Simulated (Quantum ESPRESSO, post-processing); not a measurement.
# HfO2(111): a series in the number of trilayers, part 6 of 11

Wanted: a table for HfO2(111) against the number of trilayers, and what can be fitted to it.

Quantum ESPRESSO 7.5; plane-wave DFT, PBE, GBRV ultrasoft pseudopotentials.

So far. Step 11 (Electrostatic potential, 2 trilayers): The slope in the vacuum is 0.100 eV/Å for an applied 0.10 V/Å, as it should be.

### Step 12. Response between 0 and 0.1 V/A, ions free, 2 trilayers

The response with the ions free follows from the relaxed dipole.

Read from the output:

* polarisability a cell: 5.516 Å³
* sheet polarisability 4πα/A: 6.193 Å

Change of the potential energy, second field less first against z:

z (Å), change of the potential energy, second field less first (eV) and a bar from the least value:
```
      0.0     -0.357 #######
      0.5     -0.663 
      1.0     -0.613 #
      1.5     -0.563 ##
      2.0     -0.513 ####
      2.5     -0.463 #####
      3.0     -0.413 ######
      3.5     -0.363 #######
      4.0     -0.313 ########
      4.5     -0.263 #########
      5.0     -0.213 ###########
      5.5     -0.164 ############
      6.0     -0.115 #############
      6.5     -0.069 ##############
      7.0     -0.032 ###############
      7.5     -0.022 ###############
      8.0      0.013 ################
      8.5      0.018 ################
      9.0     -0.003 ###############
      9.5     -0.025 ###############
     10.0     -0.012 ###############
     10.5      0.016 ################
     11.0      0.024 ################
     11.5      0.001 ################
     12.0     -0.025 ###############
     12.5     -0.008 ###############
     13.0      0.018 ################
     13.5      0.034 ################
     14.0      0.073 #################
     14.5      0.120 ##################
     15.0      0.168 ###################
     15.5      0.218 #####################
     16.0      0.268 ######################
     16.5      0.318 #######################
     17.0      0.368 ########################
     17.5      0.418 #########################
     18.0      0.468 ##########################
     18.5      0.518 ############################
     19.0      0.568 #############################
     19.5      0.618 ##############################
     20.0      0.379 ########################
```

### Step 13. Relaxing the ions, 3 trilayers

System of this step: HfO2(111), 3 trilayers. The cell holds 9 atoms: 6 O and 3 Hf. Cell: a = 3.595 Å, b = 3.595 Å, c = 23.383 Å, α = 90.0°, β = 90.0°, γ = 120.0°. It derives from HfO2. Vacuum lies along c.

The input, m1.relax.in:

```
&control
  prefix = 'm1.relax'
  outdir = './out'
  pseudo_dir = './pseudo'
  nstep = 90
  forc_conv_thr = 6e-05
  calculation = 'relax'
  etot_conv_thr = 1e-07
/
&system
  ibrav = 0
  nat = 9
  ntyp = 2
  ecutwfc = 40
  ecutrho = 200
  occupations = 'fixed'
/
&electrons
  conv_thr = 1e-10
  mixing_beta = 0.4
  electron_maxstep = 120
/
&ions
/
ATOMIC_SPECIES
  O   15.9990  o_pbe_v1.2.uspp.F.UPF
  Hf  178.4900  hf_pbe_v1.uspp.F.UPF
CELL_PARAMETERS angstrom
  3.59501195800000 0.00000000000000 0.00000000000000
  -1.79750597900000 3.11337168288421 0.00000000000000
  0.00000000000000 0.00000000000000 23.38274349745177
ATOMIC_POSITIONS crystal
  O   0.666666666700 0.333333333300 0.343083852736
  Hf  0.000000000000 0.000000000000 0.374467082189
  O   0.333333333300 0.666666666700 0.405850311642
  O   0.000000000000 0.000000000000 0.468616770547
  Hf  0.333333333300 0.666666666700 0.500000000000
  O   0.666666666700 0.333333333300 0.531383229453
  O   0.333333333300 0.666666666700 0.594149688358
  Hf  0.666666666700 0.333333333300 0.625532917811
  O   0.000000000000 0.000000000000 0.656916147264
K_POINTS automatic
  6 6 1 0 0 0
```

Started as:

```sh
OMP_NUM_THREADS=1 mpirun -n 8 pw.x -nk 2 -in m1.relax.in > m1.relax.out
```

The program printed:

```text
[banner, memory and clock lines left out]
Program PWSCF v.7.5 starts
[...]
Message from routine setup:
[...]
number of electrons       =        72.00
     number of Kohn-Sham states=           36
     kinetic-energy cutoff     =      40.0000  Ry
     charge density cutoff     =     200.0000  Ry
[...]
number of k points=     7
[...]
Dense  grid:    84451 G-vectors     FFT dimensions: (  36,  36, 200)
[...]
negative rho (up, down):  3.545E-01 0.000E+00
     Starting wfcs are   63 randomized atomic wfcs
[...]
negative rho (up, down):  3.423E-01 0.000E+00
[...]
estimated scf accuracy    <       3.33143722 Ry
[...]
negative rho (up, down):  3.412E-01 0.000E+00
[...]
estimated scf accuracy    <       0.60367156 Ry
[...]
negative rho (up, down):  3.453E-01 0.000E+00
[...]
estimated scf accuracy    <       0.06288908 Ry
[...]
negative rho (up, down):  3.467E-01 0.000E+00
[...]
estimated scf accuracy    <       0.00568241 Ry
[...]
negative rho (up, down):  3.475E-01 0.000E+00
[...]
estimated scf accuracy    <       0.00117585 Ry
[...]
negative rho (up, down):  3.478E-01 0.000E+00
[...]
estimated scf accuracy    <       0.00031846 Ry
[...]
negative rho (up, down):  3.480E-01 0.000E+00
[...]
estimated scf accuracy    <       0.00002773 Ry
[...]
negative rho (up, down):  3.480E-01 0.000E+00
[...]
estimated scf accuracy    <       0.00002030 Ry
[...]
negative rho (up, down):  3.480E-01 0.000E+00
[...]
estimated scf accuracy    <       0.00000111 Ry
[...]
negative rho (up, down):  3.480E-01 0.000E+00
[...]
estimated scf accuracy    <       0.00000129 Ry
[...]
negative rho (up, down):  3.480E-01 0.000E+00
[...]
estimated scf accuracy    <       0.00000015 Ry
[...]
negative rho (up, down):  3.480E-01 0.000E+00
[...]
estimated scf accuracy    <       0.00000004 Ry
[...]
negative rho (up, down):  3.480E-01 0.000E+00
[...]
estimated scf accuracy    <       0.00000002 Ry
[...]
negative rho (up, down):  3.480E-01 0.000E+00
[...]
estimated scf accuracy    <          7.7E-10 Ry
[...]
negative rho (up, down):  3.480E-01 0.000E+00
[...]
estimated scf accuracy    <          4.6E-10 Ry
[...]
negative rho (up, down):  3.480E-01 0.000E+00
[...]
highest occupied level (ev):     0.5495
!    total energy              =    -671.99497484 Ry
     estimated scf accuracy    <          4.3E-11 Ry
[...]
one-electron contribution =   -4875.79387221 Ry
     hartree contribution      =    2451.77943432 Ry
     xc contribution           =    -271.29006382 Ry
     ewald contribution        =    2023.30952686 Ry
     convergence has been achieved in  16 iterations
     negative rho (up, down):  3.480E-01 0.000E+00
[...]
Total force =     0.068224     Total SCF correction =     0.000008
[...]
negative rho (up, down):  3.467E-01 0.000E+00
[...]
negative rho (up, down):  3.469E-01 0.000E+00
[...]
estimated scf accuracy    <       0.00250028 Ry
[...]
negative rho (up, down):  3.469E-01 0.000E+00
[...]
estimated scf accuracy    <       0.00147902 Ry
[...]
negative rho (up, down):  3.471E-01 0.000E+00
[...]
estimated scf accuracy    <       0.00008147 Ry
[...]
negative rho (up, down):  3.471E-01 0.000E+00
[...]
estimated scf accuracy    <       0.00017610 Ry
[...]
negative rho (up, down):  3.471E-01 0.000E+00
[...]
estimated scf accuracy    <       0.00000146 Ry
[...]
negative rho (up, down):  3.471E-01 0.000E+00
[...]
estimated scf accuracy    <       0.00000191 Ry
[...]
negative rho (up, down):  3.471E-01 0.000E+00
[...]
estimated scf accuracy    <       0.00000136 Ry
[...]
negative rho (up, down):  3.471E-01 0.000E+00
[...]
estimated scf accuracy    <       0.00000002 Ry
[...]
negative rho (up, down):  3.471E-01 0.000E+00
[...]
estimated scf accuracy    <       0.00000004 Ry
[...]
negative rho (up, down):  3.471E-01 0.000E+00
[...]
estimated scf accuracy    <          7.3E-09 Ry
[...]
negative rho (up, down):  3.471E-01 0.000E+00
[...]
estimated scf accuracy    <          4.1E-10 Ry
[...]
negative rho (up, down):  3.471E-01 0.000E+00
[...]
highest occupied level (ev):     0.3822
!    total energy              =    -671.99825423 Ry
     estimated scf accuracy    <          9.9E-11 Ry
[...]
one-electron contribution =   -4885.82409281 Ry
     hartree contribution      =    2456.33198216 Ry
     xc contribution           =    -271.29409292 Ry
     ewald contribution        =    2028.78794935 Ry
     convergence has been achieved in  12 iterations
     negative rho (up, down):  3.471E-01 0.000E+00
[...]
Total force =     0.031590     Total SCF correction =     0.000052
[...]
negative rho (up, down):  3.480E-01 0.000E+00
[...]
negative rho (up, down):  3.481E-01 0.000E+00
[...]
estimated scf accuracy    <       0.00226547 Ry
[...]
negative rho (up, down):  3.481E-01 0.000E+00
[...]
estimated scf accuracy    <       0.00132591 Ry
[...]
negative rho (up, down):  3.481E-01 0.000E+00
[...]
estimated scf accuracy    <       0.00005274 Ry
[...]
negative rho (up, down):  3.481E-01 0.000E+00
[...]
estimated scf accuracy    <       0.00007019 Ry
[...]
negative rho (up, down):  3.481E-01 0.000E+00
[...]
estimated scf accuracy    <       0.00000581 Ry
[...]
negative rho (up, down):  3.481E-01 0.000E+00
[...]
estimated scf accuracy    <       0.00000494 Ry
[...]
negative rho (up, down):  3.481E-01 0.000E+00
[...]
estimated scf accuracy    <       0.00000106 Ry
[...]
negative rho (up, down):  3.481E-01 0.000E+00
[...]
estimated scf accuracy    <       0.00000025 Ry
[...]
negative rho (up, down):  3.481E-01 0.000E+00
[...]
estimated scf accuracy    <       0.00000008 Ry
[...]
negative rho (up, down):  3.481E-01 0.000E+00
[...]
estimated scf accuracy    <       0.00000002 Ry
[...]
negative rho (up, down):  3.481E-01 0.000E+00
[...]
highest occupied level (ev):     0.2753
!    total energy              =    -671.99939657 Ry
     estimated scf accuracy    <          7.4E-11 Ry
[...]
one-electron contribution =   -4893.89965335 Ry
     hartree contribution      =    2460.08273080 Ry
     xc contribution           =    -271.29462439 Ry
     ewald contribution        =    2033.11215036 Ry
     convergence has been achieved in  11 iterations
     negative rho (up, down):  3.481E-01 0.000E+00
[...]
negative rho (up, down):  3.480E-01 0.000E+00
[...]
estimated scf accuracy    <       0.00000002 Ry
[...]
negative rho (up, down):  3.480E-01 0.000E+00
[...]
estimated scf accuracy    <       0.00000004 Ry
[...]
negative rho (up, down):  3.480E-01 0.000E+00
[...]
estimated scf accuracy    <       0.00000002 Ry
[...]
negative rho (up, down):  3.480E-01 0.000E+00
[...]
estimated scf accuracy    <          8.7E-10 Ry
[...]
negative rho (up, down):  3.480E-01 0.000E+00
[...]
estimated scf accuracy    <          2.3E-10 Ry
[...]
negative rho (up, down):  3.480E-01 0.000E+00
[...]
highest occupied level (ev):     0.2717
!    total energy              =    -671.99967839 Ry
     estimated scf accuracy    <          3.0E-12 Ry
[...]
one-electron contribution =   -4901.13369487 Ry
     hartree contribution      =    2463.74773353 Ry
     xc contribution           =    -271.29734680 Ry
     ewald contribution        =    2036.68362976 Ry
     convergence has been achieved in  10 iterations
     negative rho (up, down):  3.480E-01 0.000E+00
[...]
Total force =     0.002047     Total SCF correction =     0.000007
[...]
negative rho (up, down):  3.481E-01 0.000E+00
[...]
negative rho (up, down):  3.482E-01 0.000E+00
[...]
estimated scf accuracy    <       0.00005604 Ry
[...]
negative rho (up, down):  3.482E-01 0.000E+00
[...]
estimated scf accuracy    <       0.00002395 Ry
[...]
negative rho (up, down):  3.482E-01 0.000E+00
[...]
estimated scf accuracy    <       0.00000066 Ry
[...]
negative rho (up, down):  3.482E-01 0.000E+00
[...]
estimated scf accuracy    <       0.00000062 Ry
[...]
negative rho (up, down):  3.482E-01 0.000E+00
[...]
estimated scf accuracy    <       0.00000003 Ry
[...]
negative rho (up, down):  3.482E-01 0.000E+00
[...]
estimated scf accuracy    <       0.00000006 Ry
[...]
negative rho (up, down):  3.482E-01 0.000E+00
[...]
estimated scf accuracy    <       0.00000003 Ry
[...]
negative rho (up, down):  3.482E-01 0.000E+00
[...]
estimated scf accuracy    <          4.4E-10 Ry
[...]
negative rho (up, down):  3.482E-01 0.000E+00
[...]
estimated scf accuracy    <          7.9E-10 Ry
[...]
negative rho (up, down):  3.482E-01 0.000E+00
[...]
estimated scf accuracy    <          6.0E-11 Ry
[...]
negative rho (up, down):  3.482E-01 0.000E+00
[...]
highest occupied level (ev):     0.2720
!    total energy              =    -671.99968815 Ry
     estimated scf accuracy    <          1.5E-12 Ry
[...]
one-electron contribution =   -4903.96646922 Ry
     hartree contribution      =    2465.16720624 Ry
     xc contribution           =    -271.30060003 Ry
     ewald contribution        =    2038.10017486 Ry
     convergence has been achieved in  11 iterations
     negative rho (up, down):  3.482E-01 0.000E+00
[...]
Total force =     0.001823     Total SCF correction =     0.000006
[...]
negative rho (up, down):  3.488E-01 0.000E+00
[...]
negative rho (up, down):  3.488E-01 0.000E+00
[...]
estimated scf accuracy    <       0.00008253 Ry
[...]
negative rho (up, down):  3.488E-01 0.000E+00
[...]
estimated scf accuracy    <       0.00000973 Ry
[...]
negative rho (up, down):  3.488E-01 0.000E+00
[...]
estimated scf accuracy    <       0.00000080 Ry
[...]
negative rho (up, down):  3.488E-01 0.000E+00
[...]
estimated scf accuracy    <       0.00000026 Ry
[...]
negative rho (up, down):  3.488E-01 0.000E+00
[...]
estimated scf accuracy    <       0.00000003 Ry
[...]
negative rho (up, down):  3.488E-01 0.000E+00
[...]
estimated scf accuracy    <       0.00000001 Ry
[...]
negative rho (up, down):  3.488E-01 0.000E+00
[...]
estimated scf accuracy    <          5.2E-09 Ry
[...]
negative rho (up, down):  3.488E-01 0.000E+00
[...]
estimated scf accuracy    <          6.9E-11 Ry
[...]
negative rho (up, down):  3.488E-01 0.000E+00
[...]
estimated scf accuracy    <          2.0E-10 Ry
[...]
negative rho (up, down):  3.488E-01 0.000E+00
[...]
estimated scf accuracy    <          1.4E-10 Ry
[...]
negative rho (up, down):  3.488E-01 0.000E+00
[...]
estimated scf accuracy    <          1.8E-11 Ry
[...]
negative rho (up, down):  3.488E-01 0.000E+00
[...]
highest occupied level (ev):     0.2722
!    total energy              =    -671.99969675 Ry
     estimated scf accuracy    <          3.2E-12 Ry
[...]
one-electron contribution =   -4908.15829039 Ry
     hartree contribution      =    2467.26614719 Ry
     xc contribution           =    -271.30550631 Ry
     ewald contribution        =    2040.19795276 Ry
     convergence has been achieved in  12 iterations
     negative rho (up, down):  3.488E-01 0.000E+00
[...]
Total force =     0.001412     Total SCF correction =     0.000009
[...]
negative rho (up, down):  3.492E-01 0.000E+00
[...]
negative rho (up, down):  3.492E-01 0.000E+00
[...]
estimated scf accuracy    <       0.00004210 Ry
[...]
negative rho (up, down):  3.492E-01 0.000E+00
[...]
estimated scf accuracy    <       0.00002132 Ry
[...]
negative rho (up, down):  3.492E-01 0.000E+00
[...]
estimated scf accuracy    <       0.00000053 Ry
[...]
negative rho (up, down):  3.492E-01 0.000E+00
[...]
estimated scf accuracy    <       0.00000065 Ry
[...]
negative rho (up, down):  3.492E-01 0.000E+00
[...]
estimated scf accuracy    <       0.00000002 Ry
[...]
negative rho (up, down):  3.492E-01 0.000E+00
[...]
estimated scf accuracy    <       0.00000006 Ry
[...]
negative rho (up, down):  3.492E-01 0.000E+00
[...]
estimated scf accuracy    <       0.00000002 Ry
[...]
negative rho (up, down):  3.492E-01 0.000E+00
[...]
estimated scf accuracy    <          3.0E-11 Ry
[...]
negative rho (up, down):  3.492E-01 0.000E+00
[...]
estimated scf accuracy    <          3.5E-10 Ry
[...]
negative rho (up, down):  3.492E-01 0.000E+00
[...]
estimated scf accuracy    <          5.6E-11 Ry
[...]
negative rho (up, down):  3.492E-01 0.000E+00
[...]
highest occupied level (ev):     0.2728
!    total energy              =    -671.99969939 Ry
     estimated scf accuracy    <          1.7E-12 Ry
[...]
one-electron contribution =   -4910.66992630 Ry
     hartree contribution      =    2468.52425932 Ry
     xc contribution           =    -271.30858269 Ry
     ewald contribution        =    2041.45455028 Ry
     convergence has been achieved in  11 iterations
     negative rho (up, down):  3.492E-01 0.000E+00
[...]
Total force =     0.000952     Total SCF correction =     0.000007
[...]
negative rho (up, down):  3.493E-01 0.000E+00
[...]
negative rho (up, down):  3.493E-01 0.000E+00
[...]
estimated scf accuracy    <       0.00000254 Ry
[...]
negative rho (up, down):  3.493E-01 0.000E+00
[...]
estimated scf accuracy    <       0.00000122 Ry
[...]
negative rho (up, down):  3.493E-01 0.000E+00
[...]
estimated scf accuracy    <       0.00000003 Ry
[...]
negative rho (up, down):  3.493E-01 0.000E+00
[...]
estimated scf accuracy    <       0.00000004 Ry
[...]
negative rho (up, down):  3.493E-01 0.000E+00
[...]
estimated scf accuracy    <          2.3E-09 Ry
[...]
negative rho (up, down):  3.493E-01 0.000E+00
[...]
estimated scf accuracy    <          4.6E-09 Ry
[...]
negative rho (up, down):  3.493E-01 0.000E+00
[...]
estimated scf accuracy    <          3.2E-10 Ry
[...]
negative rho (up, down):  3.493E-01 0.000E+00
[...]
estimated scf accuracy    <          1.4E-11 Ry
[...]
negative rho (up, down):  3.493E-01 0.000E+00
[...]
estimated scf accuracy    <          2.2E-11 Ry
[...]
negative rho (up, down):  3.493E-01 0.000E+00
[...]
highest occupied level (ev):     0.2735
!    total energy              =    -671.99970026 Ry
     estimated scf accuracy    <          3.6E-13 Ry
[...]
```

Elapsed: 4.6 min, on 8 MPI ranks of Arm Neoverse N1, shared host; peak memory 1.1 GiB; 37 min of CPU time.

Relaxation path:

| step | energy less that of the first step (eV) | largest force (eV/Å) |
| --- | --- | --- |
| 1 | 0.0000 | 0.9432 |
| 2 | -0.0446 | 0.3863 |
| 3 | -0.0602 | 0.2524 |
| 4 | -0.0630 | 0.1021 |
| 5 | -0.0637 | 0.0325 |
| 6 | -0.0638 | 0.0278 |
| 7 | -0.0639 | 0.0308 |
| 8 | -0.0640 | 0.0298 |
| 9 | -0.0641 | 0.0242 |
| 10 | -0.0642 | 0.0209 |
| 11 | -0.0643 | 0.0166 |
| 12 | -0.0643 | 0.0089 |
| 13 | -0.0643 | 0.0015 |
| 14 | -0.0643 | 0.0007 |

The atoms that moved most (Å):

| atom | dx | dy | dz | length |
| --- | --- | --- | --- | --- |
| Hf8 | 0.000 | 0.000 | -0.040 | 0.040 |
| Hf2 | 0.000 | 0.000 | 0.040 | 0.040 |
| O7 | 0.000 | 0.000 | -0.038 | 0.038 |
| O3 | 0.000 | 0.000 | 0.038 | 0.038 |
| O1 | 0.000 | 0.000 | -0.017 | 0.017 |
| O9 | 0.000 | 0.000 | 0.017 | 0.017 |
| O4 | 0.000 | 0.000 | -0.008 | 0.008 |
| O6 | 0.000 | 0.000 | 0.008 | 0.008 |

The relaxation lowers the energy by 7 meV an atom.

Numbers from this step:

```
free energy                    : -9143.0217 eV
valence top, on the run's zero : 0.2743 eV
```

(Continued in part 7 of 11.)

[Logs are printed without paths, hosts, clocks, repeated set-up lines and the standing remarks that a program may print on its own settings, such as how far it seeks lower states.]

[Hosts, paths, dates, database ids (printed as entryN), source tags and the programs' standing remarks are cut or masked in the printed files.]

[Maps of the electrostatic potential energy from the unnamed code leave out the sawtooth potential of an applied field or a dipole correction, so their vacuum need not be flat; planar profiles and work functions include it.]
